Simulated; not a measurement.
# Generalised stacking fault on (110) of a KCl-RbCl solid solution (80 atoms): cost and accuracy of settings, part 2 of 2

One fixed geometry of generalised stacking fault on (110) of a KCl-RbCl solid solution (80 atoms) is solved on a ladder of settings. A setting counts as converged where the r.m.s. difference of forces stays under 1 % of the r.m.s. force.

Kohn-Sham DFT, PBE, PAW (set soft_2), plane waves.

The cell: 13 Rb, 40 Cl and 27 K. The host structure and its lattice constant were typed by rule, without a check against the phase diagram.

So far. Step 3 (Accuracy high): Forces differ from the reference by 0.008 meV/Å r.m.s., 0.0078 % of their size, well within a tolerance of 1 %. Step 4 (Support functions low): Forces differ from the reference by 0.20 meV/Å r.m.s., 0.19 % of their size, well within a tolerance of 1 %; the energy by -0.24 meV/atom. It took 2 min and 14 cycles; the reference's time can't be set against it, since the two runs asked for unlike analyses.

### 5. Γ point alone

Γ alone is the cheapest sampling; it is sound only if the cell is large enough.

This step: Kohn-Sham DFT, PBE, PAW (set soft_2), plane waves.

Contents of input.yaml:

```yaml
crystal:
  lattice:
    - [7.3394, 0.0, 0.0]
    - [0.0, 10.37948, 0.0]
    - [3.36387, 0.0, 26.0487]
  atoms:
    [... the 80 atom lines of step 2 ...]
kpoints:
  mp_grid: { grid: [1, 1, 1] }
hamiltonian:
  xc: pbe
scf:
  occupations: { method: gaussian, width: 0.05 }
output:
  forces: true
  stress: true
  populations: true
  dos:
    method: { smearing: { sigma: 0.15 } }
    de: 0.1
    projected: { site_lists: { Cl: [Cl], K: [K], Rb: [Rb] } }
  eigenvalues: true
```

Launch:

```
dft run input.yaml --threads 4 --pin off --max-ram 8192MiB --backend cpu --events-out ev --progress --plain --runs-dir out
```

Numbers of over 12 decimals in the logs are rounded to 6 here.

The log of the run:

```text
[...]
Crystal: 80 atoms, lattice volume = 1984.368 Å³
Basis set: ecut = 420 eV, 38787 PW (Γ), exchange–correlation on 100×144×360 points (8 copies of the dense FFT grid, shifted against one another)
Bands: 400, of which v1, the nominal top of the filled ones, is band 320 counted from 1 (319 counted from 0)
Symmetry: 1 space group operations
[...]
k-points: 1
[...]
SCF iter   1: F=—  HF=-127318.369530 eV  |F-HF|=—  |Δ(HF+E_count)|=         —  Δρ=1.79e-3  dr2=6.93e-2  ethr=1.77e-3  ⟨swp⟩=11.0  Hψ=2087  notcnv=0  defer=39
[...]
SCF iter   7: F=-127318.327373 eV  HF=-127318.327373 eV  |F-HF|=7.42e-9  |Δ(HF+E_count)|=   2.16e-7  Δρ=9.65e-7  dr2=1.96e-8  ethr=1.56e-11  ⟨swp⟩=16.0  Hψ=2344  notcnv=0
SCF 1 converged in 7 iterations: F = -127318.327373 eV  dr2 = 1.96e-8
[...]
SCF converged after 7 iterations
Free energy (F): -127318.327373 eV
[...]
Internal energy: -127318.327373 eV  (E = F + TS)
E sigma→0 (E₀):  -127318.327373 eV
Fermi energy:    6.497152 eV
[...]
--- Forces (eV/Å), atoms counted from 1 ---
  atom   1  Rb    -0.05178754    -0.02877074     0.09273321
  atom   2  Cl    -0.16574812    -0.14964241    -0.13491952
  atom   3  K     -0.06493154     0.01365371     0.04225002
  atom   4  Cl     0.31667732    -0.11882240    -0.05496031
  atom   5  K     -0.01037576     0.03091033     0.03991001
  atom   6  Cl    -0.05247405     0.18925646    -0.07519856
  atom   7  K     -0.01681406     0.00989309     0.06218520
  atom   8  Cl     0.08893796     0.15184563    -0.07246428
  atom   9  K      0.03555592    -0.02326505     0.01549940
  atom  10  Cl    -0.20015863     0.16219857     0.12292513
  atom  11  Rb     0.14207006     0.00555823    -0.03604451
  atom  12  Cl     0.18788315     0.14012232     0.14378205
  atom  13  K     -0.02828076     0.04671317    -0.02237938
  atom  14  Cl    -0.20783871     0.09282158    -0.08032497
[...]
atom  79  Rb    -0.02331876     0.02108585    -0.00346074
  atom  80  Cl    -0.09439180    -0.17142788     0.16567499
  max |Σ_I F_I| component: 2.14e-5 eV/Å
--- Stress (GPa, compression-positive) ---
        7.092013       0.007759       0.111215
        0.007759       4.770709      -0.001210
        0.111215      -0.001210       4.516691
  P = ⅓ Tr σ = 5.4598 GPa (54.598 kbar)
--- Band table (eV) ---
[...]
--- Löwdin populations: 80 sites ---
  site symbol       q [e]
     0     Rb      8.1702
     1     Cl      7.7222
     2      K      8.2370
[...]
79     Cl      7.7226
  spilling = 0.004255 (of n_electrons = 640.000000)
```

Run time: 26 s. Hardware: 4 threads of Arm Neoverse V2, shared host; peak memory 2.3 GiB.

Forces differ from the reference by 6.6 meV/Å r.m.s., 6.4 % of their size, far over a tolerance of 1 %; the energy by +42 meV/atom, the pressure by +0.58 GPa and the gap by -0.030 eV. The setting is coarser than the default on purpose.

### 6. Cost against change

Each row is set against the plane-wave reference (Kohn-Sham DFT, PBE, PAW (set soft_2), plane waves; r.m.s. force component 0.103 eV/Å). Energies are set beside the reference only for runs with its functional, potentials and electron count. Times are for 4 threads of Arm Neoverse V2, shared host. The reference's time includes the DOS, ELF and grids, which some other runs skip.

| run | Δ force, r.m.s. (meV/Å) | share of r.m.s. force (%) | Δ energy (meV/atom) | Δ pressure (GPa) | Δ gap (eV) | cycles | time | host memory (GiB) |
| --- | --- | --- | --- | --- | --- | --- | --- | --- |
| reference | - | - | - | - | - | 6 | 69 s | 6.6 |
| accuracy high | 0.008 | 0.0078 | 0 | 0 | 0 | 8 | 70 s | 6.9 |
| support functions low | 0.198 | 0.192 | -0.236 | 0.011 | -9.0e-4 | 14 | 2 min | 2.4 |
| Γ point alone | 6.63 | 6.42 | 42.2 | 0.580 | -0.0299 | 7 | 26 s | 2.3 |

### 7. The reference in detail

The comparisons rest on this run, so its electronic structure is set out here.

Length of the force by element:

| element | coordination | atoms | mean length of the force (eV/Å) | spread | least | most |
| --- | --- | --- | --- | --- | --- | --- |
| Cl | all | 40 | 0.237 | 0.0658 | 0.123 | 0.361 |
| K | all | 27 | 0.0507 | 0.0227 | 0.0071 | 0.105 |
| Rb | all | 13 | 0.0639 | 0.035 | 0.0238 | 0.151 |

Löwdin charges by element (they lack the spilled electrons, 0.035 e an atom on average):

| element | coordination | atoms | mean charge (e) | spread | least | most |
| --- | --- | --- | --- | --- | --- | --- |
| Cl | all | 40 | -0.699 | 6.0e-4 | -0.701 | -0.698 |
| K | all | 27 | 0.755 | 0.006 | 0.742 | 0.764 |
| Rb | all | 13 | 0.797 | 0.0048 | 0.787 | 0.804 |

States in the cell by windows of 1 eV, zero at the Fermi level; the larger projections on atomic orbitals stand beside the total:

| from (eV) | to (eV) | total | Cl p | K s | Rb p | K p |
| --- | --- | --- | --- | --- | --- | --- |
| -14 | -13 | 56.0 | 0.2 | 0.0 | 0.1 | 51.9 |
| -13 | -12 | 0.0 | 0.0 | 0.0 | 0.0 | 0.0 |
| -12 | -11 | 60.2 | 1.4 | 0.1 | 57.6 | 0.2 |
| -11 | -10 | 17.8 | 0.2 | 0.0 | 17.3 | 0.0 |
| -10 | -5 | 0.0 | 0.0 | 0.0 | 0.0 | 0.0 |
| -5 | -4 | 78.5 | 72.8 | 2.5 | 0.7 | 0.6 |
| -4 | -3 | 138.0 | 133.1 | 0.9 | 1.1 | 0.6 |
| -3 | -2 | 23.4 | 23.2 | 0.0 | 0.1 | 0.0 |
| -2 | 2 | 0.0 | 0.0 | 0.0 | 0.0 | 0.0 |
| 2 | 3 | 1.0 | 0.0 | 0.5 | 0.0 | 0.0 |
| 3 | 4 | 17.1 | 0.2 | 4.5 | 0.0 | 0.0 |
| 4 | 5 | 60.0 | 1.5 | 12.4 | 0.1 | 0.1 |

The curve was stored every 0.10 eV, coarse against its broadening of 0.08 eV, so these counts are rough.

Between -26 and -14 eV lie 186 more states.

The stored curve holds about 560 of the 640 electrons; the rest, give or take the few that broadening carries across the Fermi level, lie in deeper levels below its range.

The levels nearest the highest filled one (over half full), pooled over k-points and spins:

| level less the highest filled one (eV) | occupation |
| --- | --- |
| -0.126 | 2 |
| -0.0584 | 2 |
| -0.048 | 2 |
| -0.0141 | 2 |
| -0.012 | 2 |
| 0 | 2 |
| 5.58 | 0 |
| 6.07 | 0 |
| 6.12 | 0 |
| 6.24 | 0 |
| 6.25 | 0 |
| 6.26 | 0 |

Electrostatic potential energy in the ca plane at fractional y = 0.000, with atoms of Rb and Cl and K within 0.2 Å of it. With pseudopotentials it is smooth inside the atoms' cores, unlike the true potential.

Ten even steps from '0' (-71 eV) to '9' (10 eV), each cell a mean:
```
56899999999974346999999999988899998534799999
88999999999974335899999999864478999878999999
99999999999985346899999999830027999999999988
99999977899997667999999999720006999999999865
99999743589999889999999999850016999999999643
99999632369999999999767899986468999999999643
78999743369999999998533699998889999999999854
15899976689999999998422489999999998657999987
02799999999998889999633589999999996334799999
01799999999986468999876899999999996323699999
25899999999961005899999999988899998534799999
78999999999850002899999999874478999877999999
99999999999972003899999999830027999999999988
99999977899987447899999999720006999999999865
99999743589999889999999999850016999999999643
99999632369999999999767899986568999999999743
78999743369999999998533699998889999999999864
46899976689999999998422589999999998657999987
35899999999999899998633589999999996334799999
35799999999987678999876899999999996323699999
```
Columns run along c (16.0 Å, from fractional 0.00 to 0.61 of the cell; values clipped at the 3rd and 97th percentile), rows up along a (7.3 Å). Atoms in or near the plane, at fractional coordinates: Cl at (0.10, 0.20), Cl at (0.10, 0.71), K at (0.20, 0.91), Cl at (0.30, 0.11), Rb at (0.20, 0.41), Cl at (0.30, 0.61), Rb at (0.40, 0.81), Cl at (0.50, 0.02), Rb at (0.40, 0.31), Cl at (0.50, 0.52), K at (0.60, 0.73), K at (0.60, 0.23).

Valence density in the ca plane at fractional y = 0.000, with atoms of Rb and Cl and K within 0.2 Å of it. It is the smooth field of the valence electrons, not physical close to the nuclei.

Values in e/Å³, 11 rows by 16 columns, each cell a mean:
```
1.0 0.1 0.1 0.1 1.3 3.5 0.4 0.2 0.2 0.2 0.8 0.2 0.7 1.3 0.3 0.0
0.1 0.1 0.5 0.2 0.7 2.8 0.4 0.1 0.1 0.6 1.8 0.9 0.1 0.3 0.1 0.7
0.0 0.3 1.4 0.9 0.1 0.3 0.1 0.4 0.3 0.4 1.8 0.9 0.1 0.1 0.2 3.0
0.5 0.3 1.2 1.0 0.1 0.0 0.1 1.2 1.1 0.2 0.5 0.2 0.3 0.4 0.1 2.2
1.5 0.2 0.6 0.4 0.2 0.2 0.1 1.2 1.2 0.1 0.0 0.1 1.0 1.3 0.2 0.3
1.5 0.1 0.1 0.1 0.8 1.6 0.3 0.5 0.6 0.1 0.2 0.1 1.0 1.3 0.3 0.0
0.4 0.1 0.2 0.1 1.1 1.8 0.5 0.1 0.1 0.4 1.6 0.5 0.3 0.7 0.2 0.2
0.0 0.2 1.1 0.5 0.4 1.2 0.3 0.1 0.1 0.6 1.8 1.0 0.1 0.1 0.1 2.0
0.1 0.4 1.1 1.0 0.1 0.1 0.1 1.0 0.7 0.2 1.2 0.6 0.1 0.1 0.1 3.0
1.3 0.2 1.2 0.8 0.1 0.0 0.2 1.2 1.2 0.1 0.1 0.1 0.7 1.0 0.2 0.9
2.7 0.1 0.2 0.2 0.3 0.8 0.1 1.0 1.1 0.1 0.1 0.1 1.1 1.1 0.3 0.1
```
Columns run along c (16.0 Å, from fractional 0.00 to 0.61 of the cell), rows up along a (7.3 Å). Atoms in or near the plane, at fractional coordinates: Cl at (0.10, 0.20), Cl at (0.10, 0.71), K at (0.20, 0.91), Cl at (0.30, 0.11), Rb at (0.20, 0.41), Cl at (0.30, 0.61), Rb at (0.40, 0.81), Cl at (0.50, 0.02), Rb at (0.40, 0.31), Cl at (0.50, 0.52), K at (0.60, 0.73), K at (0.60, 0.23).

Mean Löwdin charges: Cl -0.70, K +0.76, Rb +0.80 e (they miss 0.43 % of the electrons, so they add up to more than the cell's charge).

### 8. Distances and neighbours

Bonds and neighbours are counted at the geometry of the runs.

Density 3.00 g/cm³, 24.80 Å³ an atom.

Pair distribution functions g(r), in bins of 0.2 Å:

| r (Å) | total | Cl-Cl | Cl-K | Cl-Rb | K-K | K-Rb | Rb-Rb |
| --- | --- | --- | --- | --- | --- | --- | --- |
| 3.00 | 0.10 | 0.00 | 0.23 | 0.16 | 0.00 | 0.00 | 0.00 |
| 3.20 | 7.51 | 0.00 | 14.97 | 15.17 | 0.00 | 0.00 | 0.00 |
| 3.40 | 0.17 | 0.00 | 0.37 | 0.26 | 0.00 | 0.00 | 0.00 |
| 3.60 | 4.05 | 8.05 | 0.00 | 0.00 | 7.90 | 8.50 | 7.60 |
| 3.80 | 0.33 | 0.70 | 0.00 | 0.00 | 0.77 | 0.49 | 0.68 |
| 4.00 | 0.00 | 0.00 | 0.00 | 0.00 | 0.00 | 0.00 | 0.00 |
| 4.20 | 0.00 | 0.00 | 0.00 | 0.00 | 0.00 | 0.00 | 0.00 |
| 4.40 | 0.00 | 0.00 | 0.00 | 0.00 | 0.00 | 0.00 | 0.00 |
| 4.60 | 0.00 | 0.00 | 0.00 | 0.00 | 0.00 | 0.00 | 0.00 |
| 4.80 | 0.00 | 0.00 | 0.00 | 0.00 | 0.00 | 0.00 | 0.00 |
| 5.00 | 0.16 | 0.31 | 0.00 | 0.00 | 0.34 | 0.35 | 0.00 |
| 5.20 | 4.04 | 8.01 | 0.00 | 0.00 | 7.96 | 8.29 | 8.02 |
| 5.40 | 0.20 | 0.44 | 0.00 | 0.00 | 0.37 | 0.38 | 0.33 |
| 5.60 | 0.00 | 0.00 | 0.00 | 0.00 | 0.00 | 0.00 | 0.00 |
| 5.80 | 0.06 | 0.00 | 0.13 | 0.09 | 0.00 | 0.00 | 0.00 |
| 6.00 | 4.98 | 0.00 | 9.65 | 10.65 | 0.00 | 0.00 | 0.00 |
| 6.20 | 1.40 | 0.20 | 2.90 | 1.96 | 0.22 | 0.23 | 0.00 |
| 6.40 | 1.81 | 3.52 | 0.11 | 0.07 | 2.90 | 4.67 | 1.39 |
| 6.60 | 0.09 | 0.18 | 0.00 | 0.00 | 0.20 | 0.20 | 0.00 |
| 6.80 | 0.00 | 0.00 | 0.00 | 0.00 | 0.00 | 0.00 | 0.00 |
| 7.00 | 0.00 | 0.00 | 0.00 | 0.00 | 0.00 | 0.00 | 0.00 |
| 7.20 | 0.00 | 0.02 | 0.00 | 0.00 | 0.00 | 0.00 | 0.00 |
| 7.40 | 1.10 | 2.18 | 0.00 | 0.00 | 2.53 | 1.50 | 3.65 |
| 7.60 | 0.00 | 0.00 | 0.00 | 0.00 | 0.00 | 0.00 | 0.00 |
| 7.80 | 0.19 | 0.00 | 0.43 | 0.29 | 0.00 | 0.00 | 0.00 |

Bonds by pair of elements; cutoffs follow the first minimum of g(r), held within bounds set by covalent radii, and pairs that aren't listed don't count as bonded:

| pair A-B | cutoff (Å) | bonds | mean length (Å) | spread (Å) | shortest (Å) | B about A | A about B |
| --- | --- | --- | --- | --- | --- | --- | --- |
| Cl-K | 3.77 | 216 | 3.18 | 0.047 | 3.08 | 5.4 | 8 |
| Cl-Rb | 3.77 | 104 | 3.18 | 0.04 | 3.09 | 2.6 | 8 |

How many atoms have how many bonded neighbours:

| element | mean | 8 |
| --- | --- | --- |
| Cl | 8 | 40 |
| K | 8 | 27 |
| Rb | 8 | 13 |

Bond angles, per cent of each kind in bins of 5°:

| angle (°) | Cl-K-Cl | K-Cl-Rb | K-Cl-K | Cl-Rb-Cl | Rb-Cl-Rb |
| --- | --- | --- | --- | --- | --- |
| 65–70 | 4.5 | 3.0 | 5.5 | 3.6 | 3.9 |
| 70–75 | 38.4 | 38.2 | 38.3 | 39.3 | 43.1 |
| 75–80 | 0.0 | 0.0 | 0.0 | 0.0 | 0.0 |
| 80–85 | 0.0 | 0.0 | 0.0 | 0.0 | 0.0 |
| 85–90 | 0.0 | 0.0 | 0.0 | 0.0 | 0.0 |
| 90–95 | 0.0 | 0.0 | 0.0 | 0.0 | 0.0 |
| 95–100 | 0.0 | 0.0 | 0.0 | 0.0 | 0.0 |
| 100–105 | 0.0 | 0.0 | 0.0 | 0.0 | 0.0 |
| 105–110 | 36.5 | 37.0 | 36.0 | 38.5 | 42.2 |
| 110–115 | 5.8 | 4.0 | 7.3 | 4.1 | 4.9 |
| 115–120 | 0.5 | 0.2 | 0.4 | 0.3 | 0.0 |
| 120–125 | 0.0 | 0.0 | 0.0 | 0.0 | 0.0 |
| 125–130 | 0.0 | 0.0 | 0.0 | 0.0 | 0.0 |
| 130–135 | 0.0 | 0.0 | 0.0 | 0.0 | 0.0 |
| 135–140 | 0.0 | 0.0 | 0.0 | 0.0 | 0.0 |
| 140–145 | 0.0 | 0.0 | 0.0 | 0.0 | 0.0 |
| 145–150 | 0.0 | 0.0 | 0.0 | 0.0 | 0.0 |
| 150–155 | 0.0 | 0.0 | 0.0 | 0.0 | 0.0 |
| 155–160 | 0.0 | 0.0 | 0.0 | 0.0 | 0.0 |
| 160–165 | 0.0 | 0.0 | 0.0 | 0.0 | 0.0 |
| 165–170 | 0.0 | 0.0 | 0.0 | 0.0 | 0.0 |
| 170–175 | 0.5 | 0.8 | 0.6 | 0.5 | 0.0 |
| 175–180 | 13.8 | 16.8 | 11.9 | 13.7 | 5.9 |

Bond angles (no mean is given where the spread exceeds 20°):

| angle | count | mean (°) | spread (°) |
| --- | --- | --- | --- |
| Cl-K-Cl | 756 | - | - |
| K-Cl-Rb | 524 | - | - |
| K-Cl-K | 494 | - | - |
| Cl-Rb-Cl | 364 | - | - |
| Rb-Cl-Rb | 102 | - | - |

First main peaks of g(r), for some of the pairs, lie near 3.68 Å (Cl-Cl), 3.18 Å (Cl-K), 3.18 Å (Cl-Rb), 3.68 Å (K-K), 3.67 Å (K-Rb) and 3.68 Å (Rb-Rb). With the cutoffs above, all Cl atoms have 8, all K atoms have 8 and all Rb atoms have 8 bonded neighbours.

The surroundings of Cl70, which bears the longest force, nearest first, numbered as they follow in the input and with coordinates relative to it.

| atom | x | y | z | distance (Å) | bonds | Löwdin charge (e) | Fx | Fy | Fz (eV/Å) |
| --- | --- | --- | --- | --- | --- | --- | --- | --- | --- |
| Cl70 | 0.00 | 0.00 | 0.00 | 0.00 | 8 | -0.70 | -0.116 | -0.172 | 0.295 |
| Rb71 | 1.83 | -0.01 | -2.58 | 3.17 | 8 | 0.79 | -0.061 | -0.032 | -0.012 |
| K77 | -1.84 | 2.58 | 0.00 | 3.17 | 8 | 0.74 | 0.003 | 0.010 | 0.032 |
| K7 | 1.80 | -0.02 | 2.61 | 3.17 | 8 | 0.76 | -0.017 | 0.010 | 0.066 |
| Rb79 | 1.83 | 2.58 | 0.02 | 3.17 | 8 | 0.80 | -0.023 | 0.022 | -0.010 |
| Rb69 | -1.85 | -0.01 | -2.58 | 3.17 | 8 | 0.79 | 0.048 | -0.023 | 0.011 |
| K75 | 1.83 | -2.62 | 0.02 | 3.19 | 8 | 0.76 | -0.031 | 0.001 | 0.014 |
| K5 | -1.86 | -0.03 | 2.61 | 3.21 | 8 | 0.76 | -0.011 | 0.033 | 0.042 |
| K73 | -1.86 | -2.62 | 0.03 | 3.22 | 8 | 0.75 | 0.047 | 0.036 | -0.007 |
| Cl66 | -0.04 | 2.58 | -2.60 | 3.66 | 8 | -0.70 | 0.092 | 0.263 | 0.060 |
| Cl72 | -3.67 | -0.02 | 0.03 | 3.67 | 8 | -0.70 | 0.055 | -0.106 | 0.241 |
| Cl78 | -0.02 | 2.58 | 2.61 | 3.67 | 8 | -0.70 | -0.028 | -0.124 | 0.198 |
| Cl58 | -0.03 | -2.62 | -2.57 | 3.67 | 8 | -0.70 | 0.144 | -0.217 | 0.130 |
| Cl72 | 3.67 | -0.02 | 0.03 | 3.67 | 8 | -0.70 | 0.055 | -0.106 | 0.241 |
| Cl74 | -0.01 | -2.61 | 2.61 | 3.70 | 8 | -0.70 | 0.058 | 0.137 | -0.009 |

The column of bonds counts only the pairs Cl-K within 3.77 Å, Cl-Rb within 3.77 Å; other neighbours, such as metal atoms beside each other in a compound, aren't counted, and periodic images can show an atom twice.

### 9. Summary of results

```yaml
free_energy_per_atom: -1591.5213 eV/atom
density: 3 g/cm³
pressure: 4.88 GPa
r_m_s_force_component: 0.1033 eV/Å
spacing_of_highest_filled_and_lowest_empty_level: 5.579 eV
wall_time_of_the_4_dft_runs: 4.7 min
```

In words: Tightening the reference moves its forces by 0.0078 % with the preset high at the same cutoff, within the tolerance. No finished run tests a higher cutoff or a denser k-mesh on its own, so convergence there is open. Of the other numerical variants, support functions low (0.19 %) stays within 1 % of the reference; Γ point alone (6.4 %) lies over 1 %. At 80 atoms the run with support functions low takes roughly 1.7 times the time of plane waves (whose run also made extra analyses, so the like-for-like ratio is larger), in 14 SCF cycles against 6. Differences between support functions and plane waves include what basis error the plane-wave run still has.

The highest filled and lowest empty levels differ by 5.58 eV on the run's k-points; the mesh holds the band edges only if they fold onto it, so the gap at this level can be narrower or closed, while semilocal functionals tend to narrow gaps against experiment. With the cutoffs above, all Cl atoms have 8, all K atoms have 8 and all Rb atoms have 8 bonded neighbours.

**Limits.** The geometry was built by rule, was displaced at random and isn't relaxed at this level: its force components are 0.10 eV/Å r.m.s. The pressure of 4.9 GPa says that the cell would expand at this level of theory.

[Logs are printed without paths, hosts, clocks, repeated set-up lines and the standing remarks that a program may print on its own settings, such as how far it seeks lower states.]

[Hosts, paths, dates, database ids (printed as entryN), source tags and the programs' standing remarks are cut or masked in the printed files.]
